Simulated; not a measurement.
# Sc on Hf(0001): change of the work function, part 2 of 6

Aim: the work function of Hf(0001) at several coverages of Sc (bridge site), and the dipole that each adsorbate carries.

Plane-wave DFT, RPBE, built-in PAW.

So far, work function, upper face (eV): step 2 (the clean slab) 4.23.

## Step 3: The covered slab, k-mesh 4×4×1, coverage 0.111 ML

System of this step: Sc/Hf(0001). The cell holds 37 atoms: 36 Hf and 1 Sc. Its edges and angles: a = 9.600 Å, b = 9.600 Å, c = 28.882 Å, α = 90.0°, β = 90.0°, γ = 60.0°. Vacuum lies along c.

The clean slab as it ended is repeated in the plane and the adsorbate is set on one face; the cell's size fixes the coverage, and the k-mesh shrinks with it to keep the sampling density about even. Adsorbate and upper layers relax, since the dipole depends on the height.

File input.yaml:

```yaml
crystal:
  lattice:
    - [9.6, 0.0, 0.0]
    - [4.8, 8.3138438763, 0.0]
    - [0.0, 0.0, 28.8815052598]
  atoms:
    - { symbol: Hf, position: [0.2222222222, 0.2222222222, 0.3116181071] }
    - { symbol: Hf, position: [0.0, 0.0, 0.3992589685] }
    - { symbol: Hf, position: [0.2222222222, 0.2222222222, 0.4923783547] }
    - { symbol: Hf, position: [0.0, 0.0, 0.5758530987] }
    - { symbol: Hf, position: [0.2222222222, 0.5555555556, 0.3116181071] }
    - { symbol: Hf, position: [0.0, 0.3333333333, 0.3992589685] }
    - { symbol: Hf, position: [0.2222222222, 0.5555555556, 0.4923783547] }
    - { symbol: Hf, position: [0.0, 0.3333333333, 0.5758530987] }
    - { symbol: Hf, position: [0.2222222222, 0.8888888889, 0.3116181071] }
    - { symbol: Hf, position: [0.0, 0.6666666667, 0.3992589685] }
    - { symbol: Hf, position: [0.2222222222, 0.8888888889, 0.4923783547] }
    - { symbol: Hf, position: [0.0, 0.6666666667, 0.5758530987] }
    - { symbol: Hf, position: [0.5555555556, 0.2222222222, 0.3116181071] }
    - { symbol: Hf, position: [0.3333333333, 0.0, 0.3992589685] }
    - { symbol: Hf, position: [0.5555555556, 0.2222222222, 0.4923783547] }
    - { symbol: Hf, position: [0.3333333333, 0.0, 0.5758530987] }
    - { symbol: Hf, position: [0.5555555556, 0.5555555556, 0.3116181071] }
    - { symbol: Hf, position: [0.3333333333, 0.3333333333, 0.3992589685] }
    - { symbol: Hf, position: [0.5555555556, 0.5555555556, 0.4923783547] }
    - { symbol: Hf, position: [0.3333333333, 0.3333333333, 0.5758530987] }
    - { symbol: Hf, position: [0.5555555556, 0.8888888889, 0.3116181071] }
    - { symbol: Hf, position: [0.3333333333, 0.6666666667, 0.3992589685] }
    - { symbol: Hf, position: [0.5555555556, 0.8888888889, 0.4923783547] }
    - { symbol: Hf, position: [0.3333333333, 0.6666666667, 0.5758530987] }
    - { symbol: Hf, position: [0.8888888889, 0.2222222222, 0.3116181071] }
    - { symbol: Hf, position: [0.6666666667, 0.0, 0.3992589685] }
    - { symbol: Hf, position: [0.8888888889, 0.2222222222, 0.4923783547] }
    - { symbol: Hf, position: [0.6666666667, 0.0, 0.5758530987] }
    - { symbol: Hf, position: [0.8888888889, 0.5555555556, 0.3116181071] }
    - { symbol: Hf, position: [0.6666666667, 0.3333333333, 0.3992589685] }
    - { symbol: Hf, position: [0.8888888889, 0.5555555556, 0.4923783547] }
    - { symbol: Hf, position: [0.6666666667, 0.3333333333, 0.5758530987] }
    - { symbol: Hf, position: [0.8888888889, 0.8888888889, 0.3116181071] }
    - { symbol: Hf, position: [0.6666666667, 0.6666666667, 0.3992589685] }
    - { symbol: Hf, position: [0.8888888889, 0.8888888889, 0.4923783547] }
    - { symbol: Hf, position: [0.6666666667, 0.6666666667, 0.5758530987] }
    - { symbol: Sc, position: [0.1666666667, 0.0, 0.6883818929] }
kpoints:
  mp_grid: { grid: [4, 4, 1] }
hamiltonian:
  xc: rpbe
scf:
  occupations: { method: fermi_dirac, width: 0.1 }
  convergence: { dr2_threshold: 1.0e-08 }
efield:
  axis: 3
  dipole_correction: true
  ramp_position: 0.97
  ramp_width: 0.06
relax:
  f_tol: 0.02
  max_steps: 60
  constraints:
    - { sites: [0, 1, 4, 5, 8, 9, 12, 13, 16, 17, 20, 21, 24, 25, 28, 29, 32, 33] }
output:
  bader: true
  write_potential: true
  write_density: true
  volumetric_format: npy
```

Started as:

```bash
dft run input.yaml --threads 4 --pin off --max-ram 12288MiB --backend cpu --events-out ev --progress --plain --runs-dir out
```

Numbers of over 12 decimals in the logs are rounded to 6 here.

Output:

```text
[...]
Crystal: 37 atoms, lattice volume = 2305.117 Å³
Basis set: ecut = 420 eV, 44959 PW (Γ), exchange–correlation on 144×144×400 points (8 copies of the dense FFT grid, shifted against one another)
Bands: 569, of which v1, the nominal top of the filled ones, is band 474 counted from 1 (473 counted from 0)
Symmetry: 2 space group operations
[...]
k-points: 7 of 16 (time reversal used)
[...]
SCF iter   1: F=—  HF=-568539.882993 eV  |F-HF|=—  |Δ(HF+E_count)|=         —  Δρ=8.65e-3  dr2=2.62e1  ethr=1.77e-3  p=0.321 e·Å  D=2.52e-2 V/Å  ΔV_dip=-0.73 eV  dr2_dipole=2.71e0  V_vac-E_F(+/−)=3.56/4.29 eV  ⟨swp⟩=5.7  Hψ=12789  notcnv=0  defer=43
[...]
SCF iter  15: F=-568539.183260 eV  HF=-568539.183260 eV  |F-HF|=0.00e0  |Δ(HF+E_count)|=   6.64e-9  Δρ=1.44e-7  dr2=1.78e-9  ethr=1.06e-12  p=0.559 e·Å  D=4.39e-2 V/Å  ΔV_dip=-1.27 eV  dr2_dipole=1.73e-10  V_vac-E_F(+/−)=3.00/4.27 eV  ⟨swp⟩=10.9  Hψ=33518  notcnv=0
SCF 1 converged in 15 iterations: F = -568539.183260 eV  dr2 = 1.78e-9
[...]
relax step   1: F+E_penalty+E_count = -568539.18325961 eV  Δ(F+E_penalty+E_count) = +0.000e0 eV  max|allowed force component| = 2.023e0 eV/Å  Δτ_max = 0.0000 Å  (15 SCF iters, accepted)
[...]
SCF iter  11: F=-568539.647463 eV  HF=-568539.647463 eV  |F-HF|=2.21e-9  |Δ(HF+E_count)|=   3.85e-8  Δρ=2.94e-7  dr2=6.00e-9  ethr=1.06e-12  p=0.555 e·Å  D=4.36e-2 V/Å  ΔV_dip=-1.26 eV  dr2_dipole=3.41e-10  V_vac-E_F(+/−)=3.00/4.26 eV  ⟨swp⟩=12.7  Hψ=36461  notcnv=0
SCF 2 converged in 11 iterations: F = -568539.647463 eV  dr2 = 6.00e-9
[...]
relax step   2: F+E_penalty+E_count = -568539.64746327 eV  Δ(F+E_penalty+E_count) = -4.642e-1 eV  max|allowed force component| = 1.996e0 eV/Å  Δτ_max = 0.1948 Å  (11 SCF iters, accepted)
SCF iter   1: F=—  HF=-568540.086950 eV  |F-HF|=—  |Δ(HF+E_count)|=         —  Δρ=2.40e-3  dr2=1.11e0  ethr=4.81e-4  p=0.555 e·Å  D=4.36e-2 V/Å  ΔV_dip=-1.26 eV  dr2_dipole=3.05e-1  V_vac-E_F(+/−)=3.01/4.27 eV  ⟨swp⟩=4.6  Hψ=8550  notcnv=0  defer=82
[...]
SCF iter  10: F=-568540.037214 eV  HF=-568540.037214 eV  |F-HF|=1.21e-8  |Δ(HF+E_count)|=   3.90e-8  Δρ=3.98e-7  dr2=5.91e-9  ethr=1.06e-12  p=0.530 e·Å  D=4.16e-2 V/Å  ΔV_dip=-1.20 eV  dr2_dipole=1.35e-12  V_vac-E_F(+/−)=3.06/4.26 eV  ⟨swp⟩=12.9  Hψ=38299  notcnv=0
SCF 3 converged in 10 iterations: F = -568540.037214 eV  dr2 = 5.91e-9
relax step   3: F+E_penalty+E_count = -568540.03721425 eV  Δ(F+E_penalty+E_count) = -3.898e-1 eV  max|allowed force component| = 1.659e0 eV/Å  Δτ_max = 0.1911 Å  (10 SCF iters, accepted)
[... from here on, the SCF cycles and remarks between the steps are left out ...]
relax step   4: F+E_penalty+E_count = -568540.32897337 eV  Δ(F+E_penalty+E_count) = -2.918e-1 eV  max|allowed force component| = 1.010e0 eV/Å  Δτ_max = 0.1964 Å  (10 SCF iters, accepted)
relax step   5: F+E_penalty+E_count = -568540.48980557 eV  Δ(F+E_penalty+E_count) = -1.608e-1 eV  max|allowed force component| = 6.933e-1 eV/Å  Δτ_max = 0.2000 Å  (11 SCF iters, accepted)
relax step   6: F+E_penalty+E_count = -568540.56363677 eV  Δ(F+E_penalty+E_count) = -7.383e-2 eV  max|allowed force component| = 1.767e-1 eV/Å  Δτ_max = 0.1976 Å  (11 SCF iters, accepted)
relax step   7: F+E_penalty+E_count = -568540.58019972 eV  Δ(F+E_penalty+E_count) = -1.656e-2 eV  max|allowed force component| = 8.007e-2 eV/Å  Δτ_max = 0.2000 Å  (11 SCF iters, accepted)
relax step   8: F+E_penalty+E_count = -568540.59019201 eV  Δ(F+E_penalty+E_count) = -9.992e-3 eV  max|allowed force component| = 2.402e-2 eV/Å  Δτ_max = 0.2000 Å  (11 SCF iters, accepted)
relax step   9: F+E_penalty+E_count = -568540.59422494 eV  Δ(F+E_penalty+E_count) = -4.033e-3 eV  max|allowed force component| = 2.570e-2 eV/Å  Δτ_max = 0.1950 Å  (11 SCF iters, accepted)
relax step  10: F+E_penalty+E_count = -568540.59478777 eV  Δ(F+E_penalty+E_count) = -5.628e-4 eV  max|allowed force component| = 3.847e-2 eV/Å  Δτ_max = 0.0940 Å  (10 SCF iters, accepted)
SCF iter   1: F=—  HF=-568540.597126 eV  |F-HF|=—  |Δ(HF+E_count)|=         —  Δρ=1.72e-4  dr2=2.83e-3  ethr=1.11e-6  p=0.427 e·Å  D=3.35e-2 V/Å  ΔV_dip=-0.97 eV  dr2_dipole=3.46e-4  V_vac-E_F(+/−)=3.30/4.26 eV  ⟨swp⟩=2.3  Hψ=8272  notcnv=0  defer=109
[...]
SCF iter   8: F=-568540.594980 eV  HF=-568540.594980 eV  |F-HF|=1.04e-8  |Δ(HF+E_count)|=   3.59e-8  Δρ=2.30e-7  dr2=2.39e-9  ethr=1.06e-12  p=0.426 e·Å  D=3.34e-2 V/Å  ΔV_dip=-0.97 eV  dr2_dipole=1.46e-10  V_vac-E_F(+/−)=3.30/4.26 eV  ⟨swp⟩=10.1  Hψ=30305  notcnv=0
SCF 11 converged in 8 iterations: F = -568540.594980 eV  dr2 = 2.39e-9
relax step  11: F+E_penalty+E_count = -568540.59498034 eV  Δ(F+E_penalty+E_count) = -1.926e-4 eV  max|allowed force component| = 1.011e-2 eV/Å  Δτ_max = 0.0122 Å  (8 SCF iters, accepted)
NSCF: frozen V_eff on 7 k-points
[...]
SCF converged after 8 iterations
Free energy (F): -568540.594980 eV
[...]
Internal energy: -568538.888171 eV  (E = F + TS)
E sigma→0 (E₀):  -568539.741576 eV
Entropy (-TS):   -1.706810 eV (-46.130 meV/atom)
Fermi energy:    4.775787 eV
Dipole field:    D = 0.033443 V/Å  (p = 0.426025 e·Å, saw-weighted, corrected)
Work function:   Φ+ = 3.2974 eV   Φ− = 4.2633 eV
[...]
--- Forces (eV/Å), atoms counted from 1 ---
  atom   1  Hf    -0.00688814    -0.01227947     0.50000599
  atom   2  Hf    -0.09369869     0.05377502    -0.54823890
  atom   3  Hf    -0.00161008    -0.00223942     0.00183008
  atom   4  Hf     0.00295774    -0.00255037    -0.00843043
  atom   5  Hf     0.00729184     0.01201502     0.50021814
  atom   6  Hf     0.00000000    -0.00538346    -0.41850083
  atom   7  Hf    -0.00242413     0.00212080    -0.00538401
  atom   8  Hf     0.00000000    -0.00049476     0.00253646
  atom   9  Hf     0.00000000    -0.00017205     0.40796668
  atom  10  Hf     0.00471455     0.00276647    -0.41860820
  atom  11  Hf     0.00000000     0.00543178     0.00749651
  atom  12  Hf    -0.00044645    -0.00149907     0.00346753
  atom  13  Hf     0.00000000     0.00015993     0.53177152
  atom  14  Hf     0.09369869     0.05377502    -0.54823890
  atom  15  Hf     0.00000000     0.00195961    -0.00549198
  atom  16  Hf    -0.00295774    -0.00255037    -0.00843043
  atom  17  Hf    -0.00729184     0.01201502     0.50021814
  atom  18  Hf     0.04326791    -0.02566750    -0.52312026
  atom  19  Hf     0.00242413     0.00212080    -0.00538401
  atom  20  Hf     0.00170381     0.00053367     0.00084843
  atom  21  Hf    -0.01413444     0.00006508     0.50019954
  atom  22  Hf     0.00000000    -0.10882468    -0.55013133
  atom  23  Hf    -0.00663157     0.00135694     0.00117921
  atom  24  Hf     0.00000000     0.00394558     0.01010934
  atom  25  Hf     0.00688814    -0.01227947     0.50000599
  atom  26  Hf     0.00000000     0.04967717    -0.52224793
  atom  27  Hf     0.00161008    -0.00223942     0.00183008
  atom  28  Hf     0.00000000    -0.00068070     0.00039967
  atom  29  Hf     0.00000000    -0.00016287     0.53519281
  atom  30  Hf    -0.04326791    -0.02566750    -0.52312026
  atom  31  Hf     0.00000000    -0.00131879    -0.00515704
  atom  32  Hf    -0.00170381     0.00053367     0.00084843
  atom  33  Hf     0.01413444     0.00006508     0.50019954
  atom  34  Hf    -0.00471455     0.00276647    -0.41860820
  atom  35  Hf     0.00663157     0.00135694     0.00117921
  atom  36  Hf     0.00044645    -0.00149907     0.00346753
  atom  37  Sc     0.00000000    -0.00091497    -0.00186304
  max |Σ_I F_I| component: 1.61e-5 eV/Å
--- Band table (eV; the first three rows and the last of 7) ---
  k-point 0: bands = [... 470 lower, 4.7481, 4.7666, 4.7666, 4.7695, 4.7935, 4.7993, 4.7994, 4.8197, ... 91 higher]
  k-point 1: bands = [... 470 lower, 4.6465, 4.7038, 4.7541, 4.7555, 4.7907, 4.8104, 4.8120, 4.8790, ... 91 higher]
  k-point 2: bands = [... 470 lower, 4.6388, 4.7126, 4.7473, 4.7591, 4.7971, 4.8278, 4.9754, 5.0467, ... 91 higher]
  k-point 6: bands = [... 470 lower, 4.7053, 4.7074, 4.7426, 4.7911, 4.8202, 4.8344, 4.9195, 4.9911, ... 91 higher]
--- Relaxed structure (11 steps of the walk, 11 accepted, 0 SCFs on fresh bases) ---
  F+E_penalty+E_count = -568540.59498034 eV   max|allowed force component| = 1.011e-2 eV/Å
  atoms:
    - { symbol: Hf, position: [0.222222, 0.2222222222, 0.3116181071] }
    - { symbol: Hf, position: [1.666666729552216e-11, 0.0, 0.3992589685] }
    - { symbol: Hf, position: [0.219098, 0.225171, 0.492214] }
    - { symbol: Hf, position: [0.00619258, -0.00312628, 0.573294] }
    - { symbol: Hf, position: [0.222222, 0.5555555556, 0.3116181071] }
    - { symbol: Hf, position: [1.666666804567285e-11, 0.3333333333, 0.3992589685] }
    - { symbol: Hf, position: [0.219083, 0.555565, 0.492217] }
    - { symbol: Hf, position: [0.00117357, 0.330986, 0.579094] }
    - { symbol: Hf, position: [0.222222, 0.8888888889, 0.3116181071] }
    - { symbol: Hf, position: [-3.33333360913457e-11, 0.6666666667, 0.3992589685] }
    - { symbol: Hf, position: [0.222250, 0.888833, 0.487963] }
    - { symbol: Hf, position: [0.00123821, 0.667862, 0.579115] }
    - { symbol: Hf, position: [0.555556, 0.2222222222, 0.3116181071] }
    - { symbol: Hf, position: [0.333333, 0.0, 0.3992589685] }
    - { symbol: Hf, position: [0.555594, 0.222145, 0.493580] }
    - { symbol: Hf, position: [0.330267, -0.00312628, 0.573294] }
    - { symbol: Hf, position: [0.555556, 0.5555555556, 0.3116181071] }
    - { symbol: Hf, position: [0.333333, 0.3333333333, 0.3992589685] }
    - { symbol: Hf, position: [0.558686, 0.555565, 0.492217] }
    - { symbol: Hf, position: [0.331097, 0.334394, 0.577131] }
    - { symbol: Hf, position: [0.555556, 0.8888888889, 0.3116181071] }
    - { symbol: Hf, position: [0.333333, 0.6666666667, 0.3992589685] }
    - { symbol: Hf, position: [0.558641, 0.885658, 0.492229] }
    - { symbol: Hf, position: [0.330291, 0.672751, 0.573152] }
    - { symbol: Hf, position: [0.888889, 0.2222222222, 0.3116181071] }
    - { symbol: Hf, position: [0.666667, 0.0, 0.3992589685] }
    - { symbol: Hf, position: [0.889064, 0.225171, 0.492214] }
    - { symbol: Hf, position: [0.667795, -0.00225763, 0.577141] }
    - { symbol: Hf, position: [0.888889, 0.5555555556, 0.3116181071] }
    - { symbol: Hf, position: [0.666667, 0.3333333333, 0.3992589685] }
    - { symbol: Hf, position: [0.888900, 0.555533, 0.494320] }
    - { symbol: Hf, position: [0.667842, 0.334394, 0.577131] }
    - { symbol: Hf, position: [0.888889, 0.8888888889, 0.3116181071] }
    - { symbol: Hf, position: [0.666667, 0.6666666667, 0.3992589685] }
    - { symbol: Hf, position: [0.889034, 0.885658, 0.492229] }
    - { symbol: Hf, position: [0.664233, 0.667862, 0.579115] }
    - { symbol: Sc, position: [0.222741, -0.112149, 0.656983] }
--- Bader charges: 37 sites ---
  site symbol  charge [e]  shift [e]
     0     Hf     -0.0584     0.0000
     1     Hf      0.0804     0.0000
     2     Hf      0.1018     0.0000
     3     Hf     -0.2612     0.0000
     4     Hf     -0.0584     0.0000
     5     Hf      0.0490     0.0000
     6     Hf      0.1015     0.0000
     7     Hf     -0.0131     0.0000
     8     Hf     -0.0646     0.0000
     9     Hf      0.0488     0.0000
    10     Hf      0.0551     0.0000
    11     Hf     -0.0108     0.0000
    12     Hf     -0.0594     0.0000
    13     Hf      0.0804     0.0000
    14     Hf      0.1764     0.0000
    15     Hf     -0.2612     0.0000
    16     Hf     -0.0584     0.0000
    17     Hf      0.0412     0.0000
    18     Hf      0.1015     0.0000
    19     Hf     -0.1496     0.0000
    20     Hf     -0.0584     0.0000
    21     Hf      0.0804     0.0000
    22     Hf      0.1018     0.0000
    23     Hf     -0.2686     0.0000
    24     Hf     -0.0584     0.0000
    25     Hf      0.0410     0.0000
    26     Hf      0.1018     0.0000
    27     Hf     -0.1495     0.0000
    28     Hf     -0.0532     0.0000
    29     Hf      0.0412     0.0000
    30     Hf     -0.0400     0.0000
    31     Hf     -0.1496     0.0000
    32     Hf     -0.0584     0.0000
    33     Hf      0.0488     0.0000
    34     Hf      0.1018     0.0000
    35     Hf     -0.0108     0.0000
    36     Sc      0.4890     0.0000
  estimated error of the sums over rays = 8.1e-4 e
```

The job ended after 1.7 h (4 threads of Arm Neoverse V2, shared host; peak memory 9 GiB; 6.7 h of CPU time).

The steps of the relaxation:

| step | energy less that of the first step (eV) | largest force component (eV/Å) |
| --- | --- | --- |
| 1 | 0.0000 | 2.0225 |
| 2 | -0.4642 | 1.9961 |
| 3 | -0.8540 | 1.6585 |
| 4 | -1.1457 | 1.0097 |
| 5 | -1.3065 | 0.6933 |
| 6 | -1.3804 | 0.1767 |
| 7 | -1.3969 | 0.0801 |
| 8 | -1.4069 | 0.0240 |
| 9 | -1.4110 | 0.0257 |
| 10 | -1.4115 | 0.0385 |
| 11 | -1.4117 | 0.0101 |

Forces are held to the 2 operations that the run works with; a distortion that breaks them can't arise in this run.

The atoms that moved most (Å):

```
atom      dx      dy      dz  length
Sc37   0.000  -0.932  -0.907   1.301
Hf11   0.000   0.000  -0.128   0.128
Hf12   0.018   0.010   0.094   0.096
Hf36  -0.018   0.010   0.094   0.096
 Hf8   0.000  -0.020   0.094   0.096
Hf24   0.000   0.051  -0.078   0.093
Hf16  -0.044  -0.026  -0.074   0.090
 Hf4   0.044  -0.026  -0.074   0.090
```

Final coordinates:

```xyz
37
Lattice="9.6000 0.0000 0.0000 4.8000 8.3138 0.0000 0.0000 0.0000 28.8815" Properties=species:S:1:pos:R:3
Hf    3.2000    1.8475    9.0000
Hf    0.0000    0.0000   11.5312
Hf    3.1842    1.8720   14.2159
Hf    0.0444   -0.0260   16.5576
Hf    4.8000    4.6188    9.0000
Hf    1.6000    2.7713   11.5312
Hf    4.7699    4.6189   14.2160
Hf    1.6000    2.7518   16.7251
Hf    6.4000    7.3901    9.0000
Hf    3.2000    5.5426   11.5312
Hf    6.4000    7.3896   14.0931
Hf    3.2176    5.5525   16.7257
Hf    6.4000    1.8475    9.0000
Hf    3.2000    0.0000   11.5312
Hf    6.4000    1.8469   14.2553
Hf    3.1556   -0.0260   16.5576
Hf    8.0000    4.6188    9.0000
Hf    4.8000    2.7713   11.5312
Hf    8.0301    4.6189   14.2160
Hf    4.7836    2.7801   16.6684
Hf    9.6000    7.3901    9.0000
Hf    6.4000    5.5426   11.5312
Hf    9.6141    7.3632   14.2163
Hf    6.4000    5.5931   16.5535
Hf    9.6000    1.8475    9.0000
Hf    6.4000    0.0000   11.5312
Hf    9.6158    1.8720   14.2159
Hf    6.4000   -0.0188   16.6687
Hf   11.2000    4.6188    9.0000
Hf    8.0000    2.7713   11.5312
Hf   11.2000    4.6186   14.2767
Hf    8.0164    2.7801   16.6684
Hf   12.8000    7.3901    9.0000
Hf    9.6000    5.5426   11.5312
Hf   12.7859    7.3632   14.2163
Hf    9.5824    5.5525   16.7257
Sc    1.6000   -0.9324   18.9747
```

Numbers from this step:

```
energy at zero smearing        : -568539.7416 eV
work function, upper face      : 3.297 eV
work function, lower face      : 4.263 eV
dipole along the normal        : 0.4260 e·Å
step between the vacuum levels : -0.9659 eV
```

Running mean over 2.5312 Å of the planar mean; the ramp of the sawtooth is left out. Electron's electrostatic potential energy less the Fermi level against z:

| z (Å) | electron's electrostatic potential energy less the Fermi level (eV) |
| --- | --- |
| 4 | 4.26 |
| 5 | 4.23 |
| 6 | 4.01 |
| 7 | 2.19 |
| 8 | -4.14 |
| 9 | -7.49 |
| 10 | -7.38 |
| 11 | -7.35 |
| 12 | -7.08 |
| 13 | -6.51 |
| 14 | -7.26 |
| 15 | -7.84 |
| 16 | -7.81 |
| 17 | -7.05 |
| 18 | -2.41 |
| 19 | 1.87 |
| 20 | 2.64 |
| 21 | 3.17 |
| 22 | 3.28 |
| 23 | 3.30 |
| 24 | 3.30 |
| 25 | 3.30 |

The relaxation took 11 steps and lowered the energy by 1.4 eV; the largest force on the free atoms ends at 0.010 eV/Å.

The covered face has 3.30 eV, -0.94 eV against the clean one; the bare back face has moved by -0.01 eV, a measure of how thin the slab is.

(Continued in part 3 of 6.)

[Logs are printed without paths, hosts, clocks, repeated set-up lines and the standing remarks that a program may print on its own settings, such as how far it seeks lower states.]

[Hosts, paths, dates, database ids (printed as entryN), source tags and the programs' standing remarks are cut or masked in the printed files.]

[Maps of the electrostatic potential energy from the program leave out the sawtooth potential of an applied field or a dipole correction, so their vacuum need not be flat; planar profiles and work functions include it.]
